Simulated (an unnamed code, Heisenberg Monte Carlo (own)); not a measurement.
# From J_ij to an ordering temperature, by hand: 1 ML Cr on Cu(001), 1 substrate layers

Given the computed couplings of 1 ML Cr on Cu(001), 1 substrate layers, work out by hand what they imply, and check the program's own numbers.

Calculated with the unnamed code; PBE; plane-wave spin-polarised DFT, collinear, PAW, exchange couplings from one run's states; PAW set soft_1.

In doubt: couplings from runs with rigid moments are approximate, which bears on exchange couplings and what follows from them.

### Step 1. Set-up

The cell holds 4 atoms: 2 Cu and 2 Cr. Cell: a = 5.112 Å, b = 3.615 Å, c = 15.810 Å, α = 90.0°, β = 90.0°, γ = 45.0°. pseudomorphic film on a typed substrate lattice, hard-sphere layer spacings, unrelaxed, 14 A of vacuum. Vacuum lies along c.

Coordinates:

```cif
data_structure
_symmetry_space_group_name_H-M 'P 1'
_symmetry_Int_Tables_number 1
_cell_length_a 5.1124
_cell_length_b 3.6150
_cell_length_c 15.8102
_cell_angle_alpha 90.000
_cell_angle_beta 90.000
_cell_angle_gamma 45.000
_cell_volume 206.61
loop_
_atom_site_label
_atom_site_type_symbol
_atom_site_fract_x
_atom_site_fract_y
_atom_site_fract_z
_atom_site_occupancy
Cu1 Cu 0.00000 0.00000 0.44275 1
Cu2 Cu 0.50000 0.00000 0.44275 1
Cr3 Cr 0.00000 0.50000 0.55725 1
Cr4 Cr 0.50000 0.50000 0.55725 1
```

### Step 2. Given

Contents of input.yaml:

```yaml
crystal:
  lattice:
    - [5.112382, 0.0, 0.0]
    - [2.556191, 2.556191, 0.0]
    - [0.0, 0.0, 15.810192]
  atoms:
    - { symbol: Cu, position: [0.0, 0.0, 0.442752] }
    - { symbol: Cu, position: [0.5, 0.0, 0.442752] }
    - { symbol: Cr, position: [0.0, 0.5, 0.557248], spin: 2.9 }
    - { symbol: Cr, position: [0.5, 0.5, 0.557248], spin: -2.9 }
magnetization:
  spin_polarized: true
kpoints:
  mp_grid: { grid: [7, 14, 1] }
  band_path:
    path:
      - [0.0, 0.0, 0.0]
      - [-0.5, -0.5, 0.0]
      - [0.0, -0.5, 0.0]
      - [0.0, 0.0, 0.0]
    npoints: 11
hamiltonian:
  xc: pbe
  pseudopotentials: { kind: paw, paw: { folder: soft_1 } }
scf:
  occupations: { method: fermi_dirac, width: 0.15 }
  lower_state_search: "off"
output:
  write_bands: true
  eigenstates:
    nscf_kmesh: { grid: [10, 20, 1] }
    top_band: c66
    exchange_couplings: { magnetic: [{ species: Cr }] }
checkpoint:
  read: ground.run
```

The run is started by

```bash
> dft run input.yaml --threads 4 --pin off --max-ram 8192MiB --backend cpu --events-out ev --progress --plain --runs-dir out
```

Numbers of over 12 decimals in the logs are rounded to 6 here.

Log:

```text
[...]
k-point 0 ↑: bands = [... 29 lower, -0.6857, -0.0819, -0.0819, -0.0513, 1.6524, 2.8742, 2.8742, 2.9143, ... 8 higher]
  k-point 1 ↑: bands = [... 29 lower, -0.7806, -0.1274, -0.0801, 0.0238, 1.6339, 2.8393, 2.8854, 2.9736, ... 8 higher]
  k-point 2 ↑: bands = [... 29 lower, -0.7560, -0.2013, -0.1084, 0.1940, 1.5815, 2.7022, 2.7696, 2.8500, ... 8 higher]
  k-point 19 ↓: bands = [... 29 lower, -0.5210, -0.2931, 0.1136, 0.2909, 1.1035, 1.2038, 1.9518, 2.7362, ... 8 higher]
[key lines of the parts left out:]
SCF converged after 3 iterations
Magnetization: 0.0000 μB (33.0000 up, 33.0000 down)
Free energy (F): -20002.001460 eV
Fermi energy:    0.773181 eV
```

Elapsed: 3.9 min, on 4 threads of Arm Neoverse V2, shared host; peak memory 2.2 GiB.

This run about the antiferromagnetic state, at constrained moments, gave the couplings below. The convention is E = −Σ J_ij e_i·e_j over ordered pairs of unit vectors, so every pair counts twice and J > 0 favours parallel moments. The Cr atoms that carry the moments see the same couplings, so one of them stands for all; s is +1 for neighbours whose moment is parallel in this state and −1 for opposed ones.

```tsv
distance (Å)	neighbours z	s	J (meV)
2.56	4	-1	-75.2
3.62	4	+1	-18.9
5.11	4	+1	7.89
```

Shells beyond 5.11 Å are left out: from this cut on the running sum stays, over the next shells, within 2.5 % of the sum out to 7.2 Å, so closeness to the program's value is partly built in; the exercise shows the formula.

### Step 3. The molecular field

Replace the neighbours of one spin by their thermal mean, ⟨e_j⟩ = s_j m ẑ. Since each pair enters the energy twice, the spin feels E = −h e_z with h = 2 J₀ m and J₀ = Σ z s J. A classical unit vector in this field has m = L(h/k_BT), and the Langevin function starts as L(x) ≈ x/3. A solution with m ≠ 0 first appears where 2 J₀/(3 k_BT) = 1.

| distance (Å) | z × s × J | term (meV) | running J₀ (meV) | 2 J₀/3k_B (K) |
| --- | --- | --- | --- | --- |
| 2.56 | 4 × (-1) × (-75.2) | 301 | 301 | 2327 |
| 3.62 | 4 × (+1) × (-18.9) | -75.6 | 225 | 1742 |
| 5.11 | 4 × (+1) × (7.89) | 31.6 | 257 | 1986 |

With k_B = 0.08617 meV/K: T = 2 × 256.8 / (3 × 0.08617) = 1986 K. The program, summing all shells, gives 2018 K.

### Step 4. Energies of other orders

The energy of a collinear order is −Σ z s J a spin, with the signs s of that order. Summed by program over every pair out to 7.2 Å, against the free energies of self-consistent runs at a smearing of 0.15 eV (meV a magnetic atom, above «antiferro q=(1/2,1/2,0) +−»; q in fractions of the reciprocal vectors of the smallest cell):

| typed order | from the couplings | self-consistent | largest moment (μB) |
| --- | --- | --- | --- |
| antiferro q=(0,1/2,0) +− | 150 | 223 | 2.66 |

### Step 5. Results

```
J₀ from the table                     : 257 meV
mean-field temperature by hand        : 1986 K
mean-field temperature of the program : 2018 K
```

In words: The table gives J₀ = 257 meV and a mean-field temperature of 1986 K, 1.6 % from the program's value. Summed by distance, the neighbours at 2.56 Å support the order most, with 301 meV. The negative terms, 1 of 3, work against the order and lower J₀ by 75.6 meV together. The couplings miss the energies of the other orders by up to 33 %; leaving out the last 1 Å of pairs moves the sums by under 0.01 meV.

What this leaves open: Isotropic couplings in fewer than three dimensions give no order above 0 K, so the mean-field number is a scale of the couplings and no transition. Couplings at another state differ pair by pair by 30 % of their summed size (both at constrained moments), so a Heisenberg model is only rough here. In sibling runs with other settings (the kind of rotation and the functional; 2 of 5 at rigid moments) the mean-field temperature, where this order stays the lowest by its couplings, runs from 1910 to 2324 K. This exercise is set only for crystals whose listed pairs give the program's mean-field value within 4 %, so that agreement is no test of the method. Temperatures are for classical spins of fixed length. Moments collapsed or turned in other starts, so a Heisenberg model is a rough guide here. The program's own search for lower states was off in the run that this rests on.

[Logs and program files are shortened in this print: banners, set-up blocks, solver, clock and traceback lines can be left out without a mark of their own.]

[Logs are printed without paths, hosts, clocks, repeated set-up lines and the standing remarks that a program may print on its own settings, such as how far it seeks lower states.]

[Hosts, paths, dates, database ids (printed as entryN), source tags and the programs' standing remarks are cut or masked in the printed files.]

[Where a cell is said to come from a database of computed structures, the database is the Materials Project.]
